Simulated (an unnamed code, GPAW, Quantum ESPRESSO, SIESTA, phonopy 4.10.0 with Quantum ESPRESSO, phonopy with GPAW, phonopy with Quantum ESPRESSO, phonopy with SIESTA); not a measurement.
# YNb (Pm-3m): zone-centre modes from displaced atoms

Is this structure of YNb (Pm-3m) stable at the zone centre, and do the programs agree?

Calculated with Quantum ESPRESSO 7.5; DFT LDA, scalar-relativistic, plane waves, JTH PAW pseudopotentials (first level).

The structure was built from a prototype and need not be the compound's stable phase.

## Step 1: Starting point

Symmetry: Pm-3m, No. 221, cubic system. Conventional cell: a = 3.646 Å, b = 3.646 Å, c = 3.646 Å, α = 90.00°, β = 90.00°, γ = 90.00°. Nearest to Nb lie 8 Y at 3.16 Å. Y has 8 Nb at 3.16 Å nearest. Farther neighbours are not listed.

As a file:

```cif
data_structure
_symmetry_space_group_name_H-M 'P 1'
_symmetry_Int_Tables_number 1
_cell_length_a 3.6456
_cell_length_b 3.6456
_cell_length_c 3.6456
_cell_angle_alpha 90.000
_cell_angle_beta 90.000
_cell_angle_gamma 90.000
_cell_volume 48.45
loop_
_atom_site_label
_atom_site_type_symbol
_atom_site_fract_x
_atom_site_fract_y
_atom_site_fract_z
_atom_site_occupancy
Nb1 Nb 0.00000 0.00000 0.00000 1
Y2 Y 0.50000 0.50000 0.50000 1
```

## Step 2: A first look

A cheap run with smearing and empty bands tells whether the crystal has a gap, which sets the smearing width and the k meshes later on.

This step: DFT LDA, scalar-relativistic, plane waves, PAW; PAW set soft_1 (unnamed code).

input.yaml reads:

```yaml
crystal:
  lattice:
    - [3.64556288, 0.0, 0.0]
    - [0.0, 3.64556288, 0.0]
    - [0.0, 0.0, 3.64556288]
  atoms:
    - { symbol: Nb, position: [0.0, 0.0, 0.0] }
    - { symbol: "Y", position: [0.5, 0.5, 0.5] }
kpoints:
  mp_grid: { grid: [6, 6, 6] }
hamiltonian:
  xc: lda
  pseudopotentials: { kind: paw, paw: { folder: soft_1 }, xc_functional: pbe }
scf:
  occupations: { method: gaussian, width: 0.1 }
output:
  forces: true
  stress: true
  eigenvalues: true
```

Launch:

```bash
> dft run input.yaml --threads 4 --pin off --max-ram 9216MiB --backend cpu --events-out ev --progress --plain --runs-dir out
```

Numbers of over 12 decimals in the logs are rounded to 6 here.

Log:

```text
Engine: dft, x86_64-unknown-linux-gnu
Pseudopotentials: kind: paw
Pseudopotential: Nb, paw, valence charge 13, recommended cutoff 420 eV (normal), soft_1/Nb.paw
Pseudopotential: Y, paw, valence charge 11, recommended cutoff 420 eV (normal), soft_1/Y.paw
Functional definition: SPW92
  exchange = slater_x
  correlation = pw_c
Crystal: 2 atoms, lattice volume = 48.450 Å³
Basis set: ecut = 420 eV, 949 PW (Γ)
Bands: 16, of which v1, the nominal top of the filled ones, is band 12 counted from 1 (11 counted from 0)
Symmetry: 48 space group operations
Space group: Pm-3m (ITA 221), of the structure as read, at distance tolerance 3.6e-5 Å
k-points: 20 of 216
Non-local potential: Nb, projectors of the file, l = 0: 3, l = 1: 2, l = 2: 2, l = 3: 1
Non-local potential: Y, projectors of the file, l = 0: 3, l = 1: 2, l = 2: 2, l = 3: 1
[...]
E_ewald      = -2077.988346
  E_core_change = 0.755279  (= ΣΔE_core)
  E_smearing   = -0.020695  (= −TS)
  E_closure    = 0.000000  (closes the sum)
  Σ components = -8186.922737   (vs F -8186.922737, Δ=0.00e0)
--- Forces (eV/Å), atoms counted from 1 ---
  atom   1  Nb    -0.00000000     0.00000000    -0.00000000
  atom   2  Y      0.00000000    -0.00000000    -0.00000000
  max |Σ_I F_I| component: 2.37e-30 eV/Å
--- Stress (GPa, compression-positive) ---
       -7.784145       0.000000       0.000000
        0.000000      -7.784145       0.000000
        0.000000       0.000000      -7.784145
  P = ⅓ Tr σ = -7.7841 GPa (-77.841 kbar)
--- Band table (eV; the first three rows and the last of 20) ---
  k-point 0: bands = [... 8 lower, 7.4960, 10.2781, 10.2781, 13.4211, 13.4211, 13.4211, 16.3042, 16.3042]
  k-point 1: bands = [... 8 lower, 7.9534, 10.5132, 10.5949, 13.3416, 13.3416, 13.5729, 15.6524, 16.4619]
  k-point 2: bands = [... 8 lower, 9.1533, 11.0823, 11.1661, 13.2399, 13.2399, 13.9412, 14.3053, 15.6974]
  k-point 19: bands = [... 8 lower, 11.9505, 11.9505, 11.9505, 12.4709, 12.4709, 12.4709, 15.2627, 15.2627]
[key lines of the parts left out:]
SCF converged after 7 iterations
Free energy (F): -8186.922737 eV
Fermi energy:    12.594903 eV
```

Elapsed: 0.55 s, on 4 threads of Intel Xeon at 2.70GHz, shared host; peak memory 0.33 GiB.

Worked out from the results:

```
pressure          : -7.784 GPa
volume per atom   : 24.22 Å³
gap on the k-mesh : 0 eV
```

No gap opens on this mesh, so smearing is kept; the start stands at -7.8 GPa.

## Step 3: Relaxing the cell, Quantum ESPRESSO LDA

A level has its own equilibrium cell, which is sought here; levels that aren't relaxed below take the first one's cell. Plane waves with JTH PAW potentials: the basis doesn't move with the atoms and converges with the cutoff.

This step: DFT LDA, scalar-relativistic, plane waves, JTH PAW pseudopotentials (Quantum ESPRESSO 7.5).

relax.py reads:

```python
import os
import numpy as np
from ase.io import read, write
from ase.calculators.espresso import Espresso, EspressoProfile
from ase.constraints import FixSymmetry
from ase.optimize import BFGS
from ase.filters import FrechetCellFilter

def calculator(label):
    return Espresso(profile=EspressoProfile(command='mpirun -n 4 pw.x -nk 4', pseudo_dir=os.path.abspath('pseudo')), directory=label,
                    pseudopotentials={'Nb': 'Nb.upf', 'Y': 'Y.upf'}, kpts=(12, 12, 12),
                    input_data=dict(ecutwfc=54.0, ecutrho=270.0, occupations='smearing', smearing='fd', degauss=0.00735, conv_thr=1e-10,
                                    mixing_beta=0.7, electron_maxstep=200, tprnfor=True, tstress=True, disk_io='none'))

atoms = read('POSCAR')
atoms.set_constraint(FixSymmetry(atoms, symprec=1e-3))
atoms.calc = calculator('relax')
opt = BFGS(FrechetCellFilter(atoms), trajectory='relax.traj')
if not opt.run(fmax=0.002, steps=80):
    raise RuntimeError('relaxation not converged')
print('cell', atoms.cell.cellpar().round(4), 'volume per atom', round(atoms.get_volume() / len(atoms), 4))
```

POSCAR reads:

```
Nb Y 
 1.0000000000000000
     3.6455628800000000    0.0000000000000000    0.0000000000000000
     0.0000000000000000    3.6455628800000000    0.0000000000000000
     0.0000000000000000    0.0000000000000000    3.6455628800000000
 Nb  Y  
   1   1
Direct
  0.0000000000000000  0.0000000000000000  0.0000000000000000
  0.5000000000000000  0.5000000000000000  0.5000000000000000
```

Launch:

```bash
> python relax.py
```

Log:

```text
[clock times left out]
Step          Energy          fmax
BFGS:    0    -8175.840810        1.190434
BFGS:    1    -8175.894818        0.931075
BFGS:    2    -8175.974266        0.077913
BFGS:    3    -8175.974828        0.004344
BFGS:    4    -8175.974825        0.000100
cell [ 3.5139  3.5139  3.5139 90.     90.     90.    ] volume per atom 21.6932
```

The steps of the relaxation:

```csv
step,energy less that of the first step (eV),volume (Å³)
1,0.0000,48.45
2,-0.0540,47.23
3,-0.1335,43.10
4,-0.1340,43.40
5,-0.1340,43.39
```

```
conventional cell, symmetrised  before  after   change
                         a (Å)   3.646  3.514   -3.6 %
                         b (Å)   3.646  3.514   -3.6 %
                         c (Å)   3.646  3.514   -3.6 %
              volume (Å³/atom)   24.22  21.69  -10.5 %
```

Final coordinates:

```cif
data_structure
_symmetry_space_group_name_H-M 'P 1'
_symmetry_Int_Tables_number 1
_cell_length_a 3.5139
_cell_length_b 3.5139
_cell_length_c 3.5139
_cell_angle_alpha 90.000
_cell_angle_beta 90.000
_cell_angle_gamma 90.000
_cell_volume 43.39
loop_
_atom_site_label
_atom_site_type_symbol
_atom_site_fract_x
_atom_site_fract_y
_atom_site_fract_z
_atom_site_occupancy
Nb1 Nb 0.00000 0.00000 0.00000 1
Y2 Y 0.50000 0.50000 0.50000 1
```

Worked out from the results:

| Property | Result |
| --- | --- |
| volume per atom | 21.69 Å³ |

The cutoff is raised for this step, since the stress converges more slowly than the forces and a low one would shrink the cell.

## Step 4: Displaced cells, Quantum ESPRESSO LDA (own cell)

At the zone centre all cells move alike, so single atoms of the unit cell are moved, by 0.01 Å along the few directions that symmetry leaves unlike.

forces.py reads:

```python
import os
import numpy as np
from ase.io import read, write
from ase.calculators.espresso import Espresso, EspressoProfile
from glob import glob

def calculator(label):
    return Espresso(profile=EspressoProfile(command='mpirun -n 4 pw.x -nk 4', pseudo_dir=os.path.abspath('pseudo')), directory=label,
                    pseudopotentials={'Nb': 'Nb.upf', 'Y': 'Y.upf'}, kpts=(12, 12, 12),
                    input_data=dict(ecutwfc=40.0, ecutrho=200.0, occupations='smearing', smearing='fd', degauss=0.00735, conv_thr=1e-10,
                                    mixing_beta=0.7, electron_maxstep=200, tprnfor=True, tstress=False, disk_io='none'))

forces = []
for name in sorted(glob('POSCAR-*')):
    atoms = read(name, format='vasp')
    atoms.calc = calculator(name.replace('POSCAR', 'disp'))
    forces.append(atoms.get_forces())
    print(name, 'energy', round(atoms.get_potential_energy(), 6), 'eV  largest force', round(float(abs(forces[-1]).max()), 5), 'eV/A', flush=True)
np.save('forces.npy', np.array(forces))
```

POSCAR reads:

```
Nb Y 
 1.0000000000000000
     3.5138593000000009    0.0000000000000000    0.0000000000000000
     0.0000000000000000    3.5138593000000009    0.0000000000000000
     0.0000000000000000    0.0000000000000000    3.5138593000000009
 Nb  Y  
   1   1
Direct
  0.0000000000000000  0.0000000000000000  0.0000000000000000
  0.5000000000000000  0.5000000000000000  0.5000000000000000
```

displace.py reads:

```python
import phonopy
from phonopy.interface.calculator import read_crystal_structure, write_supercells_with_displacements

cell, info = read_crystal_structure('POSCAR', interface_mode='vasp')
ph = phonopy.Phonopy(cell, supercell_matrix=[1, 1, 1], primitive_matrix='P')
ph.generate_displacements(distance=0.01)
write_supercells_with_displacements('vasp', ph.supercell, ph.supercells_with_displacements)
ph.save('phonopy_disp.yaml')
print(len(ph.supercells_with_displacements), 'displaced supercells of', len(ph.supercell), 'atoms')
```

Launch:

```bash
> python displace.py
> python forces.py
```

Log:

```text
POSCAR-001 energy -8175.952737 eV  largest force 0.0573 eV/A
POSCAR-002 energy -8175.952737 eV  largest force 0.05733 eV/A
```

The largest force component is 0.057 eV/Å. The forces are taken at 40 Ry, well under the cutoff of the relaxation, so they carry a larger basis error.

## Step 5: Force constants by phonopy, Quantum ESPRESSO LDA (own cell)

Forces over shifts give the constants, symmetry fills in the rest, and the drift of the forces is removed so that the acoustic modes vanish at Γ.

phonons.py reads:

```python
import numpy as np
import phonopy

ph = phonopy.load('phonopy_disp.yaml', produce_fc=False, is_nac=False)
f = np.load('forces.npy')
ph.forces = f - f.mean(axis=1, keepdims=True)
ph.produce_force_constants()
ph.symmetrize_force_constants()
ph.run_qpoints([[0, 0, 0]])
print('THz', np.round(ph.qpoints.frequencies[0], 3))
ph.set_irreps([0, 0, 0], degeneracy_tolerance=0.05)
ph.show_irreps()
```

Launch:

```bash
> python phonons.py
```

Log:

```text
THz [0.    0.    0.    5.553 5.553 5.553]

-------------------------------
  Irreducible representations
-------------------------------
q-point: [0. 0. 0.]
Point group: m-3m
Point group at q-point: m-3m

Original rotation matrices:

     1         2         3         4         5         6
 --------  --------  --------  --------  --------  --------
  1  0  0  -1  0  0   0 -1  0   0  1  0  -1  0  0   1  0  0
  0  1  0   0 -1  0   1  0  0  -1  0  0   0 -1  0   0  1  0
  0  0  1   0  0 -1   0  0  1   0  0 -1   0  0  1   0  0 -1

     7         8         9        10        11        12
 --------  --------  --------  --------  --------  --------
  0  1  0   0 -1  0   1  0  0  -1  0  0   0 -1  0   0  1  0
 -1  0  0   1  0  0   0 -1  0   0  1  0  -1  0  0   1  0  0
  0  0  1   0  0 -1   0  0 -1   0  0  1   0  0 -1   0  0  1

    13        14        15        16        17        18
 --------  --------  --------  --------  --------  --------
 -1  0  0   1  0  0   0  1  0   0 -1  0   0  0  1   0  0 -1
  0  1  0   0 -1  0   1  0  0  -1  0  0   1  0  0  -1  0  0
  0  0 -1   0  0  1   0  0 -1   0  0  1   0  1  0   0 -1  0

    19        20        21        22        23        24
 --------  --------  --------  --------  --------  --------
  0  0  1   0  0 -1   0  0  1   0  0 -1   0  0  1   0  0 -1
  0 -1  0   0  1  0  -1  0  0   1  0  0   0  1  0   0 -1  0
  1  0  0  -1  0  0   0 -1  0   0  1  0  -1  0  0   1  0  0

    25        26        27        28        29        30
 --------  --------  --------  --------  --------  --------
  0  0 -1   0  0  1   0  0 -1   0  0  1   0  0 -1   0  0  1
  1  0  0  -1  0  0   0 -1  0   0  1  0  -1  0  0   1  0  0
  0 -1  0   0  1  0  -1  0  0   1  0  0   0  1  0   0 -1  0

    31        32        33        34        35        36
 --------  --------  --------  --------  --------  --------
  0  0 -1   0  0  1   0  1  0   0 -1  0   1  0  0  -1  0  0
[...]
37        38        39        40        41        42
 --------  --------  --------  --------  --------  --------
[...]
43        44        45        46        47        48
 --------  --------  --------  --------  --------  --------
[...]
Transformation matrix:

 1.000  0.000  0.000
 0.000  1.000  0.000
 0.000  0.000  1.000

Rotation matrices after transformation matrix:

     E         i        C4        S4       C4^2       sgh
 --------  --------  --------  --------  --------  --------
[...]
C4        S4       C4^2       sgh       C2        sgd
 --------  --------  --------  --------  --------  --------
[...]
C4^2       sgh       C2        sgd       C3        S6
 --------  --------  --------  --------  --------  --------
[...]
C2        sgd       C3        S6        C4        S4
 --------  --------  --------  --------  --------  --------
[...]
C3        S6        C2        sgd       C3        S6
 --------  --------  --------  --------  --------  --------
[...]
C4        S4        C3        S6        C4        S4
 --------  --------  --------  --------  --------  --------
[...]
0  1  0   0 -1  0   0  0  1   0  0 -1   0  0  1   0  0 -1
  1  0  0  -1  0  0   1  0  0  -1  0  0   0 -1  0   0  1  0

    C3        S6        C2        sgd       C3        S6
 --------  --------  --------  --------  --------  --------
  0 -1  0   0  1  0  -1  0  0   1  0  0   0 -1  0   0  1  0
  0  0  1   0  0 -1   0  0  1   0  0 -1   0  0 -1   0  0  1
 -1  0  0   1  0  0   0  1  0   0 -1  0   1  0  0  -1  0  0

    C2        sgd       C3        S6        C4        S4
 --------  --------  --------  --------  --------  --------
 -1  0  0   1  0  0   0  1  0   0 -1  0   1  0  0  -1  0  0
  0  0 -1   0  0  1   0  0 -1   0  0  1   0  0 -1   0  0  1
  0 -1  0   0  1  0  -1  0  0   1  0  0   0  1  0   0 -1  0

Character table:

  1 (   0.000): T1u
    ( 3,   0.0) ( 3, 180.0) ( 1,   0.0) ( 1, 180.0) ( 1, 180.0) ( 1,   0.0)
    ( 1,   0.0) ( 1, 180.0) ( 1, 180.0) ( 1,   0.0) ( 1, 180.0) ( 1,   0.0)
    ( 1, 180.0) ( 1,   0.0) ( 1, 180.0) ( 1,   0.0) ( 0,   0.0) ( 0,   0.0)
    ( 1, 180.0) ( 1,   0.0) ( 0,   0.0) ( 0,   0.0) ( 1,   0.0) ( 1, 180.0)
    ( 0,   0.0) ( 0,   0.0) ( 1, 180.0) ( 1,   0.0) ( 0,   0.0) ( 0,   0.0)
    ( 1,   0.0) ( 1, 180.0) ( 0,   0.0) ( 0,   0.0) ( 1,   0.0) ( 1, 180.0)
    ( 0,   0.0) ( 0,   0.0) ( 1, 180.0) ( 1,   0.0) ( 0,   0.0) ( 0,   0.0)
    ( 1, 180.0) ( 1,   0.0) ( 0,   0.0) ( 0,   0.0) ( 1,   0.0) ( 1, 180.0)

  4 (   5.553): T1u
    ( 3,   0.0) ( 3, 180.0) ( 1,   0.0) ( 1, 180.0) ( 1, 180.0) ( 1,   0.0)
    ( 1,   0.0) ( 1, 180.0) ( 1, 180.0) ( 1,   0.0) ( 1, 180.0) ( 1,   0.0)
    ( 1, 180.0) ( 1,   0.0) ( 1, 180.0) ( 1,   0.0) ( 0,   0.0) ( 0,   0.0)
    ( 1, 180.0) ( 1,   0.0) ( 0,   0.0) ( 0,   0.0) ( 1,   0.0) ( 1, 180.0)
    ( 0,   0.0) ( 0,   0.0) ( 1, 180.0) ( 1,   0.0) ( 0,   0.0) ( 0,   0.0)
    ( 1,   0.0) ( 1, 180.0) ( 0,   0.0) ( 0,   0.0) ( 1,   0.0) ( 1, 180.0)
    ( 0,   0.0) ( 0,   0.0) ( 1, 180.0) ( 1,   0.0) ( 0,   0.0) ( 0,   0.0)
    ( 1, 180.0) ( 1,   0.0) ( 0,   0.0) ( 0,   0.0) ( 1,   0.0) ( 1, 180.0)
```

Numbers from this step:

| Item | Value |
| --- | --- |
| highest optical zone-centre mode (no LO-TO term) | 185.2 cm⁻¹ |
| lowest optical zone-centre mode | 185.2 cm⁻¹ |

No LO-TO term; unit eigenvectors of the mass-weighted matrix. Modes at Γ, with each element's share of the kinetic energy:

```csv
mode,frequency (cm⁻¹),symmetry,Nb %,Y %
1,0.0,T1u,51,49
2,0.0,T1u,51,49
3,0.0,T1u,51,49
4,185.2,T1u,49,51
5,185.2,T1u,49,51
6,185.2,T1u,49,51
```

Displacements in mode 6 (185.2 cm⁻¹), the largest set to 1:
```
Nb1 -0.96  0.00  0.00
Y2   1.00  0.00  0.00
```

The lowest optical mode at Γ lies at 185 cm⁻¹.

## Step 6: Relaxing the cell, GPAW LDA

A level has its own equilibrium cell, which is sought here; levels that aren't relaxed below take the first one's cell. Plane waves don't move with the atoms and converge with the cutoff; the PAW setups add fixed atomic parts.

This step: DFT LDA, scalar-relativistic, plane waves, GPAW PAW setups (GPAW 26.7.0).

relax.py reads:

```python
import os
import numpy as np
from ase.io import read, write
from gpaw import GPAW, PW, FermiDirac
from ase.constraints import FixSymmetry
from ase.optimize import BFGS
from ase.filters import FrechetCellFilter

def calculator(label):
    return GPAW(mode=PW(650), xc='LDA', kpts={'size': (12, 12, 12), 'gamma': True}, occupations=FermiDirac(0.1),
                convergence={'forces': 1e-4, 'density': 1e-7}, maxiter=200, txt=label + '.txt')

atoms = read('POSCAR')
atoms.set_constraint(FixSymmetry(atoms, symprec=1e-3))
atoms.calc = calculator('relax')
opt = BFGS(FrechetCellFilter(atoms), trajectory='relax.traj')
if not opt.run(fmax=0.002, steps=80):
    raise RuntimeError('relaxation not converged')
print('cell', atoms.cell.cellpar().round(4), 'volume per atom', round(atoms.get_volume() / len(atoms), 4))
```

POSCAR is that of step 4.

Launch:

```bash
> mpirun -n 4 gpaw python relax.py
```

Log:

```text
[clock times left out]
Step          Energy          fmax
BFGS:    0      -15.611658        0.033893
BFGS:    1      -15.611695        0.025575
BFGS:    2      -15.611734        0.000036
cell [ 3.5104  3.5104  3.5104 90.     90.     90.    ] volume per atom 21.6291
cell [ 3.5104  3.5104  3.5104 90.     90.     90.    ] volume per atom 21.6291
cell [ 3.5104  3.5104  3.5104 90.     90.     90.    ] volume per atom 21.6291
cell [ 3.5104  3.5104  3.5104 90.     90.     90.    ] volume per atom 21.6291
```

Little changed from the start: no atom moved by 0.005 Å and no cell edge by 0.1 %.

Worked out from the results:

```yaml
volume_per_atom: 21.63 Å³
```

Its volume is 0.3 % below that of the first level. The cutoff is raised for this step, since the stress converges more slowly than the forces and a low one would shrink the cell.

## Step 7: Displaced cells, GPAW LDA (own cell)

forces.py reads:

```python
import os
import numpy as np
from ase.io import read, write
from gpaw import GPAW, PW, FermiDirac
from glob import glob
from ase.parallel import parprint, world

def calculator(label):
    return GPAW(mode=PW(500), xc='LDA', kpts={'size': (12, 12, 12), 'gamma': True}, occupations=FermiDirac(0.1),
                convergence={'forces': 1e-4, 'density': 1e-7}, maxiter=200, txt=label + '.txt')

forces = []
for name in sorted(glob('POSCAR-*')):
    atoms = read(name, format='vasp')
    atoms.calc = calculator(name.replace('POSCAR', 'disp'))
    forces.append(atoms.get_forces())
    parprint(name, 'energy', round(atoms.get_potential_energy(), 6), 'eV  largest force', round(float(abs(forces[-1]).max()), 5), 'eV/A', flush=True)
if world.rank == 0:
    np.save('forces.npy', np.array(forces))
```

POSCAR reads:

```
Nb Y 
 1.0000000000000000
     3.5103945999999984    0.0000000000000000    0.0000000000000000
     0.0000000000000000    3.5103945999999984    0.0000000000000000
     0.0000000000000000    0.0000000000000000    3.5103945999999984
 Nb  Y  
   1   1
Direct
  0.0000000000000000  0.0000000000000000  0.0000000000000000
  0.5000000000000000  0.5000000000000000  0.5000000000000000
```

displace.py is that of step 4.

Launch:

```bash
> python displace.py
> mpirun -n 4 gpaw python forces.py
```

Log:

```text
POSCAR-001 energy -15.543395 eV  largest force 0.05705 eV/A
POSCAR-002 energy -15.543395 eV  largest force 0.05705 eV/A
```

Numbers from this step:

```
net force left over, by displaced cell : 0, 0 eV/Å
```

The largest force component is 0.057 eV/Å.

(Part 1 of 2 ends here.)

[Host names and launcher messages were left out of these logs when they were recorded.]

[Logs are printed without paths, hosts, clocks, repeated set-up lines and the standing remarks that a program may print on its own settings, such as how far it seeks lower states.]

[Hosts, paths, dates, database ids (printed as entryN), source tags and the programs' standing remarks are cut or masked in the printed files.]
